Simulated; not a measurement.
# F-CC-F chair bilayer (AB) in a perpendicular field, part 3 of 4

Aim: how the F-CC-F chair bilayer (AB) screens a field along its normal, and what the field does to its bands. A positive field points along +c.

Plane-wave DFT, PBE-D3(BJ), built-in PAW (set soft_1); PAW set soft_1 (the session's first sound run).

So far, gap on the k-mesh (eV): step 2 (relaxing the slab) 3.08; step 5 (atoms held, field -0.1 V/Å) 2.91; step 6 (atoms held, field 0.2 V/Å) 2.69; step 7 (single point, field -0.2 V/Å) 2.69; step 8 (atoms held, field 0.35 V/Å) 2.32.

### 9. Response, atoms held

This step: plane-wave DFT, PBE-D3(BJ), built-in PAW (set soft_1); response to a field along the normal, atoms held; PAW set soft_1.

The dipoles give the slope, and the difference of two potentials shows where the field is screened.

Numbers from this step:

- equivalent conductor thickness p/(ε₀AE): 6.897 Å
- distance between the outer atoms: 9.175 Å

The dipole of the cell by applied field:

| applied field (V/Å) | dipole of the cell (e·Å) |
| --- | --- |
| -0.200 | -0.0445 |
| -0.100 | -0.0223 |
| 0.000 | -2.7e-7 |
| 0.100 | 0.0223 |
| 0.200 | 0.0445 |
| 0.350 | 0.0780 |

Local field over the applied field, running mean. From the potentials at -0.1 and 0.1 V/Å; running mean over 2.5 Å. Local field over applied field against z:

```
z (Å)  local field over applied field
  4.5                            1.00
  5.0                           1.000
  5.5                           1.000
  6.0                           0.998
  6.5                           0.991
  7.0                           0.962
  7.5                           0.873
  8.0                           0.735
  8.5                           0.587
  9.0                           0.451
  9.5                           0.296
 10.0                           0.226
 10.5                           0.220
 11.0                           0.223
 11.5                           0.247
 12.0                           0.377
 12.5                           0.516
 13.0                           0.624
 13.5                           0.671
 14.0                           0.651
 14.5                           0.556
 15.0                           0.431
 15.5                           0.281
 16.0                           0.225
 16.5                           0.219
 17.0                           0.223
 17.5                           0.257
 18.0                           0.397
 18.5                           0.540
 19.0                           0.683
 19.5                           0.827
 20.0                           0.939
 20.5                           0.985
 21.0                           0.997
 21.5                           0.999
 22.0                           1.000
 22.5                           1.000
 23.0                           1.000
```

The induced electron density oscillates, so the rows of the table below give means over windows of 1 Å about each position, cut where the curve ends. Its maxima inside the range that stand out by 2 % of the span (Å: e/Å³ per V/Å): 8.5: 0.00455, 9.2: 0.00128, 10.3: 0.00438, 11.5: 0.00114, 12.2: -2.1e-4, 14.4: 0.00453, 15.1: 0.0013, 16.3: 0.00439, 17.4: 0.00116, 18.1: -1.8e-4. Its minima: 9.1: 1.8e-4, 9.8: -0.00116, 10.9: -0.00439, 12.0: -0.0013, 12.7: -0.00453, 15.0: 2.1e-4, 15.7: -0.00114, 16.8: -0.00438, 18.0: -0.00128, 18.7: -0.00455.

Electrons, planar mean, per unit field. Table of induced electron density by z; means over each step:

z (Å), induced electron density (e/Å³ per V/Å) and a bar from the least value:
```
        5    0.00000 #################
        6    0.00001 #################
        7    0.00016 ##################
        8    0.00230 ##############################
        9    0.00172 ###########################
       10    0.00108 #######################
       11   -0.00129 #########
       12   -0.00056 ##############
       13   -0.00288 
       14    0.00219 #############################
       15    0.00142 #########################
       16    0.00122 ########################
       17   -0.00132 #########
       18   -0.00085 ############
       19   -0.00291 
       20   -0.00028 ###############
       21   -0.00001 #################
       22    0.00000 #################
```

The smaller of the gaps on the path and on the k-mesh, counted as 0 under 0.03 eV; in a wide-gap layer a fall can come from a state in the tilted vacuum. Table of gap by applied field:

| applied field (V/Å) | gap (eV) |
| --- | --- |
| -0.200 | 2.69 |
| -0.100 | 2.91 |
| 0.000 | 3.08 |
| 0.100 | 2.91 |
| 0.200 | 2.69 |
| 0.350 | 2.32 |

By hand: between -0.1 and 0.1 V/Å the dipole changes by 0.04455 e·Å, a slope of 0.2227 e·Å²/V. A perfect conductor of thickness t has p = ε₀AEt, so t = 180.95 × 0.2227 / 5.844 = 6.90 Å (e/ε₀ = 180.95 V·Å, A in Å²).

The induced dipole is that of a conductor 6.90 Å thick.

### 10. Same geometry, cutoff 420 eV, functional LDA

This step: plane-wave DFT, LDA, built-in PAW (set soft_1); PAW set soft_1.

The geometry is kept and the functional is LDA; other changes against the main runs: SCF threshold 1.0e-10 → 1.0e-09 eV, k-mesh 24×24×1 → 12×12×1 and no dispersion term, which doesn't act on the electrons.

File input.yaml:

```yaml
crystal:
  lattice:
    - [2.5977039664, 0.0, 0.0]
    - [-1.2988519832, 2.2496776264, 0.0]
    - [0.0, 0.0, 27.1745846141]
  atoms:
    - { symbol: F, position: [0.6666666667, 0.3333333333, 0.331191815] }
    - { symbol: C, position: [0.6666666667, 0.3333333333, 0.3816914774] }
    - { symbol: C, position: [0.3333333333, 0.6666666667, 0.3997923801] }
    - { symbol: F, position: [0.3333333333, 0.6666666667, 0.4502808571] }
    - { symbol: F, position: [0.0, 0.0, 0.5497191429] }
    - { symbol: C, position: [0.0, 0.0, 0.6002076199] }
    - { symbol: C, position: [0.6666666667, 0.3333333333, 0.6183085226] }
    - { symbol: F, position: [0.6666666667, 0.3333333333, 0.668808185] }
kpoints:
  mp_grid: { grid: [12, 12, 1] }
hamiltonian:
  xc: lda
  pseudopotentials: { kind: paw, paw: { folder: soft_1 }, xc_functional: pbe }
scf:
  occupations: { method: fermi_dirac, width: 0.02585 }
  convergence: { dr2_threshold: 1.0e-09 }
efield:
  axis: 3
  dipole_correction: true
  ramp_position: 0.9363
  ramp_width: 0.1273
  amplitude: 0.1
output:
  write_potential: true
  write_density: true
  volumetric_format: npy
```

Started as:

```
dft run input.yaml --threads 4 --pin off --max-ram 6144MiB --backend cpu --events-out ev --progress --plain --runs-dir out
```

Numbers of over 12 decimals in the logs are rounded to 6 here.

Output:

```text
[...]
Crystal: 8 atoms, lattice volume = 158.808 Å³
Basis set: ecut = 420 eV, 3181 PW (Γ)
Bands: 30, of which v1, the nominal top of the filled ones, is band 22 counted from 1 (21 counted from 0)
Symmetry: 6 space group operations
k-points: 19 of 144 (time reversal used)
[...]
SCF iter   1: F=—  HF=-4144.506983 eV  |F-HF|=—  |Δ(HF+E_count)|=         —  Δρ=8.00e-2  dr2=4.43e0  ethr=3.10e-3  p=0.034 e·Å  D=3.84e-2 V/Å  ΔV_dip=-1.04 eV  dr2_dipole=5.28e-4  V_vac-E_F(+/−)=7.75/6.50 eV  ⟨swp⟩=7.5  Hψ=2900  notcnv=0
[...]
SCF iter  11: F=-4142.861554 eV  HF=-4142.861554 eV  |F-HF|=4.31e-10  |Δ(HF+E_count)|=  9.28e-11  Δρ=5.71e-7  dr2=4.60e-10  ethr=2.27e-12  p=0.022 e·Å  D=2.54e-2 V/Å  ΔV_dip=-0.69 eV  dr2_dipole=4.09e-12  V_vac-E_F(+/−)=7.31/5.70 eV  ⟨swp⟩=12.6  Hψ=2199  notcnv=0
SCF 1 converged in 11 iterations: F = -4142.861554 eV  dr2 = 4.60e-10
[...]
SCF converged after 11 iterations
Free energy (F): -4142.861554 eV
[...]
Internal energy: -4142.861554 eV  (E = F + TS)
E sigma→0 (E₀):  -4142.861554 eV
Fermi energy:    -1.169668 eV
Dipole field:    D = 0.025445 V/Å  (p = 0.022331 e·Å, saw-weighted, corrected)
Work function:   not extracted (applied field tilts the vacuum); planar V_es + V_field profile in the machine report
[...]
--- Band table (eV; the first three rows and the last of 19) ---
  k-point 0: bands = [... 18 lower, -2.7892, -2.7892, -2.5409, -2.5409, 0.1835, 0.5589, 4.5191, 4.5191, ... 4 higher]
  k-point 1: bands = [... 18 lower, -3.2437, -2.9954, -2.9545, -2.7061, 0.5567, 0.9318, 4.5781, 4.8350, ... 4 higher]
  k-point 2: bands = [... 18 lower, -4.2126, -3.9639, -3.3179, -3.0693, 1.2650, 1.6083, 4.7228, 4.9982, ... 4 higher]
  k-point 18: bands = [... 18 lower, -6.2396, -6.2085, -5.8223, -5.5755, 5.9994, 6.0168, 6.2365, 6.2751, ... 4 higher]
```

Elapsed: 3.6 s, on 4 threads of Arm Neoverse V2, shared host; peak memory 0.4 GiB; 13 s of CPU time.

Numbers from this step:

| Item | Value |
| --- | --- |
| dipole along the normal | 0.02233 e·Å |

The dipole is 0.0223 e·Å.

### 11. Same geometry, cutoff 420 eV, functional LDA (run 2)

The same run in the opposite field.

input.yaml, as its differences from that of step 10:

```diff
@@ -27,3 +27,3 @@
   ramp_width: 0.1273
-  amplitude: 0.1
+  amplitude: -0.1
 output:
```

Output:

```text
[...]
Crystal: 8 atoms, lattice volume = 158.808 Å³
Basis set: ecut = 420 eV, 3181 PW (Γ)
Bands: 30, of which v1, the nominal top of the filled ones, is band 22 counted from 1 (21 counted from 0)
Symmetry: 6 space group operations
k-points: 19 of 144 (time reversal used)
[...]
k-point 0: bands = [... 18 lower, -2.7894, -2.7894, -2.5411, -2.5411, 0.1833, 0.5587, 4.5189, 4.5189, ... 4 higher]
  k-point 1: bands = [... 18 lower, -3.2439, -2.9956, -2.9547, -2.7064, 0.5565, 0.9316, 4.5779, 4.8348, ... 4 higher]
  k-point 2: bands = [... 18 lower, -4.2128, -3.9641, -3.3181, -3.0695, 1.2648, 1.6081, 4.7226, 4.9980, ... 4 higher]
  k-point 18: bands = [... 18 lower, -6.2398, -6.2088, -5.8225, -5.5758, 5.9992, 6.0166, 6.2363, 6.2749, ... 4 higher]
[key lines of the parts left out:]
SCF converged after 11 iterations
Free energy (F): -4142.861554 eV
Fermi energy:    -1.169872 eV
Dipole field:    D = -0.025444 V/Å  (p = -0.022331 e·Å, saw-weighted, corrected)
```

Elapsed: 5.1 s, on 4 threads; peak memory 0.4 GiB.

The dipole is -0.0223 e·Å.

### 12. Response at this level

This step: plane-wave DFT, LDA, built-in PAW (set soft_1); response to a field along the normal, atoms held; PAW set soft_1.

The two signs of the field give the slope at this level.

Numbers from this step:

```yaml
equivalent_conductor_thickness_p_eps_0ae: 6.914 Å
```

The induced dipole is that of a conductor 6.91 Å thick.

### 13. Same geometry, cutoff 420 eV, functional PBE

This step: plane-wave DFT, PBE, built-in PAW (set soft_1); PAW set soft_1.

The geometry is kept and the functional is PBE; other changes against the main runs: SCF threshold 1.0e-10 → 1.0e-09 eV, k-mesh 24×24×1 → 12×12×1 and no dispersion term, which doesn't act on the electrons.

input.yaml, as its differences from that of step 11:

```diff
@@ -17,4 +17,4 @@
 hamiltonian:
-  xc: lda
-  pseudopotentials: { kind: paw, paw: { folder: soft_1 }, xc_functional: pbe }
+  xc: pbe
+  pseudopotentials: { kind: paw, paw: { folder: soft_1 } }
 scf:
@@ -27,3 +27,3 @@
   ramp_width: 0.1273
-  amplitude: -0.1
+  amplitude: 0.1
 output:
```

Output:

```text
[...]
Crystal: 8 atoms, lattice volume = 158.808 Å³
Basis set: ecut = 420 eV, 3181 PW (Γ)
Bands: 30, of which v1, the nominal top of the filled ones, is band 22 counted from 1 (21 counted from 0)
Symmetry: 6 space group operations
k-points: 19 of 144 (time reversal used)
[...]
k-point 0: bands = [... 18 lower, -2.4761, -2.4761, -2.2263, -2.2263, 0.6870, 1.0580, 4.6571, 4.9265, ... 4 higher]
  k-point 1: bands = [... 18 lower, -2.9385, -2.6887, -2.6420, -2.3921, 1.0559, 1.4276, 4.8334, 5.0290, ... 4 higher]
  k-point 2: bands = [... 18 lower, -3.9121, -3.6619, -3.0065, -2.7564, 1.7542, 2.0958, 5.0768, 5.3750, ... 4 higher]
  k-point 18: bands = [... 18 lower, -5.9024, -5.8656, -5.4734, -5.2249, 6.4375, 6.4647, 6.6858, 6.7154, ... 4 higher]
[key lines of the parts left out:]
SCF converged after 11 iterations
Free energy (F): -4232.632766 eV
Fermi energy:    -0.760634 eV
Dipole field:    D = 0.025379 V/Å  (p = 0.022273 e·Å, saw-weighted, corrected)
```

Wall time 3.9 s (4 threads); peak memory 0.4 GiB; 14 s of CPU time.

The dipole is 0.0223 e·Å.

### 14. Same geometry, cutoff 420 eV, functional PBE (run 2)

The same run in the opposite field.

input.yaml, as its differences from that of step 13:

```diff
@@ -27,3 +27,3 @@
   ramp_width: 0.1273
-  amplitude: 0.1
+  amplitude: -0.1
 output:
```

Output:

```text
[...]
Crystal: 8 atoms, lattice volume = 158.808 Å³
Basis set: ecut = 420 eV, 3181 PW (Γ)
Bands: 30, of which v1, the nominal top of the filled ones, is band 22 counted from 1 (21 counted from 0)
Symmetry: 6 space group operations
k-points: 19 of 144 (time reversal used)
[...]
k-point 0: bands = [... 18 lower, -2.4763, -2.4763, -2.2265, -2.2265, 0.6868, 1.0578, 4.6571, 4.9263, ... 4 higher]
  k-point 1: bands = [... 18 lower, -2.9388, -2.6889, -2.6422, -2.3923, 1.0557, 1.4274, 4.8333, 5.0289, ... 4 higher]
  k-point 2: bands = [... 18 lower, -3.9123, -3.6621, -3.0067, -2.7566, 1.7540, 2.0956, 5.0766, 5.3748, ... 4 higher]
  k-point 18: bands = [... 18 lower, -5.9026, -5.8658, -5.4736, -5.2251, 6.4373, 6.4645, 6.6856, 6.7152, ... 4 higher]
[key lines of the parts left out:]
SCF converged after 11 iterations
Free energy (F): -4232.632766 eV
Fermi energy:    -0.760835 eV
Dipole field:    D = -0.025380 V/Å  (p = -0.022274 e·Å, saw-weighted, corrected)
```

The job ended after 3.3 s (4 threads; peak memory 0.41 GiB; 12 s of CPU time).

The dipole is -0.0223 e·Å.

### 15. Response at this level

This step: plane-wave DFT, PBE, built-in PAW (set soft_1); response to a field along the normal, atoms held; PAW set soft_1.

The induced dipole is that of a conductor 6.90 Å thick.

### 16. Same geometry, cutoff 500 eV, functional r2SCAN

This step: plane-wave DFT, r2SCAN, built-in PAW (set soft_1); PAW set soft_1.

The geometry is kept and the functional is r2SCAN; other changes against the main runs: SCF threshold 1.0e-10 → 1.0e-09 eV, cutoff 420 → 500, k-mesh 24×24×1 → 12×12×1 and no dispersion term, which doesn't act on the electrons.

input.yaml, as its differences from that of step 14:

```diff
@@ -17,3 +17,3 @@
 hamiltonian:
-  xc: pbe
+  xc: r2scan
   pseudopotentials: { kind: paw, paw: { folder: soft_1 } }
@@ -27,3 +27,3 @@
   ramp_width: 0.1273
-  amplitude: -0.1
+  amplitude: 0.1
 output:
```

Output:

```text
[...]
Crystal: 8 atoms, lattice volume = 158.808 Å³
Basis set: ecut = 500 eV, 4047 PW (Γ), exchange–correlation on 80×80×800 points (64 copies of the dense FFT grid, shifted against one another)
Bands: 30, of which v1, the nominal top of the filled ones, is band 22 counted from 1 (21 counted from 0)
Symmetry: 6 space group operations
k-points: 19 of 144 (time reversal used)
[...]
k-point 0: bands = [... 18 lower, -2.8087, -2.8087, -2.5549, -2.5549, 0.8127, 1.1862, 4.9197, 5.1288, ... 4 higher]
  k-point 1: bands = [... 18 lower, -3.3234, -3.0697, -2.9945, -2.7408, 1.1989, 1.5747, 5.1022, 5.2308, ... 4 higher]
  k-point 2: bands = [... 18 lower, -4.3887, -4.1346, -3.4031, -3.1492, 1.9164, 2.2628, 5.3202, 5.6105, ... 4 higher]
  k-point 18: bands = [... 18 lower, -6.5156, -6.4791, -6.0504, -5.7979, 6.8528, 6.8732, 7.0981, 7.1345, ... 4 higher]
[key lines of the parts left out:]
SCF converged after 11 iterations
Free energy (F): -4241.418548 eV
Fermi energy:    -0.862120 eV
Dipole field:    D = 0.025064 V/Å  (p = 0.021997 e·Å, saw-weighted, corrected)
```

Run time: 7.2 s. Hardware: 4 threads; peak memory 0.71 GiB; 27 s of CPU time.

The dipole is 0.0220 e·Å.

### 17. Same geometry, cutoff 500 eV, functional r2SCAN (run 2)

The same run in the opposite field.

input.yaml, as its differences from that of step 16:

```diff
@@ -27,3 +27,3 @@
   ramp_width: 0.1273
-  amplitude: 0.1
+  amplitude: -0.1
 output:
```

Output:

```text
[...]
Crystal: 8 atoms, lattice volume = 158.808 Å³
Basis set: ecut = 500 eV, 4047 PW (Γ), exchange–correlation on 80×80×800 points (64 copies of the dense FFT grid, shifted against one another)
Bands: 30, of which v1, the nominal top of the filled ones, is band 22 counted from 1 (21 counted from 0)
Symmetry: 6 space group operations
k-points: 19 of 144 (time reversal used)
[...]
k-point 0: bands = [... 18 lower, -2.8089, -2.8089, -2.5551, -2.5551, 0.8125, 1.1860, 4.9197, 5.1286, ... 4 higher]
  k-point 1: bands = [... 18 lower, -3.3236, -3.0699, -2.9948, -2.7410, 1.1987, 1.5745, 5.1021, 5.2306, ... 4 higher]
  k-point 2: bands = [... 18 lower, -4.3889, -4.1348, -3.4033, -3.1494, 1.9162, 2.2626, 5.3200, 5.6103, ... 4 higher]
  k-point 18: bands = [... 18 lower, -6.5158, -6.4793, -6.0506, -5.7981, 6.8526, 6.8730, 7.0979, 7.1343, ... 4 higher]
[key lines of the parts left out:]
SCF converged after 11 iterations
Free energy (F): -4241.418548 eV
Fermi energy:    -0.862325 eV
Dipole field:    D = -0.025065 V/Å  (p = -0.021997 e·Å, saw-weighted, corrected)
```

The job ended after 8.6 s (4 threads; peak memory 0.71 GiB; 30 s of CPU time).

The dipole is -0.0220 e·Å.

### 18. Response at this level

This step: plane-wave DFT, r2SCAN, built-in PAW (set soft_1); response to a field along the normal, atoms held; PAW set soft_1.

The induced dipole is that of a conductor 6.81 Å thick.

### 19. Same geometry, cutoff 420 eV, functional HSE06

This step: plane-wave DFT, HSE06, built-in PAW (set soft_1); PAW set soft_1.

The geometry is kept and the functional is HSE06; other changes against the main runs: SCF threshold 1.0e-10 → 1.0e-09 eV, k-mesh 24×24×1 → 12×12×1 and no dispersion term, which doesn't act on the electrons.

input.yaml, as its differences from that of step 17:

```diff
@@ -17,3 +17,3 @@
 hamiltonian:
-  xc: r2scan
+  xc: hse06
   pseudopotentials: { kind: paw, paw: { folder: soft_1 } }
@@ -27,3 +27,3 @@
   ramp_width: 0.1273
-  amplitude: -0.1
+  amplitude: 0.1
 output:
```

Output:

```text
[...]
Crystal: 8 atoms, lattice volume = 158.808 Å³
Basis set: ecut = 420 eV, 3181 PW (Γ)
Bands: 30, of which v1, the nominal top of the filled ones, is band 22 counted from 1 (21 counted from 0)
Symmetry: 6 space group operations
k-points: 19 of 144 (time reversal used)
[...]
k-point 1: bands = [... 18 lower, -4.2006, -3.9430, -3.8571, -3.5994, 1.6375, 2.0300, 4.9637, 5.6113, ... 1 higher]
  k-point 2: bands = [... 18 lower, -5.3589, -5.1009, -4.3062, -4.0483, 2.3756, 2.7361, 5.4993, 5.8424, ... 1 higher]
  k-point 18: bands = [... 18 lower, -7.6994, -7.6648, -7.2185, -6.9623, 7.5315, 7.5596, 7.7858, 7.8196, ... 1 higher]
  guard bands above this table: 3 of the run's 30 bands. The solve was not asked for them (output.publish_guard_bands: true or output.eigenvalues: true publishes all)
[key lines of the parts left out:]
Free energy (F): -4231.932712 eV
Fermi energy:    -1.065805 eV
Dipole field:    D = 0.024803 V/Å  (p = 0.021768 e·Å, saw-weighted, corrected)
```

Elapsed: 57 s, on 4 threads; peak memory 3.8 GiB; 3.5 min of CPU time.

The dipole is 0.0218 e·Å.

[end of part 3 of 4]

[Logs are printed without paths, hosts, clocks, repeated set-up lines and the standing remarks that a program may print on its own settings, such as how far it seeks lower states.]

[Hosts, paths, dates, database ids (printed as entryN), source tags and the programs' standing remarks are cut or masked in the printed files.]

[Maps of the electrostatic potential energy from the program leave out the sawtooth potential of an applied field or a dipole correction, so their vacuum need not be flat; planar profiles and work functions include it.]
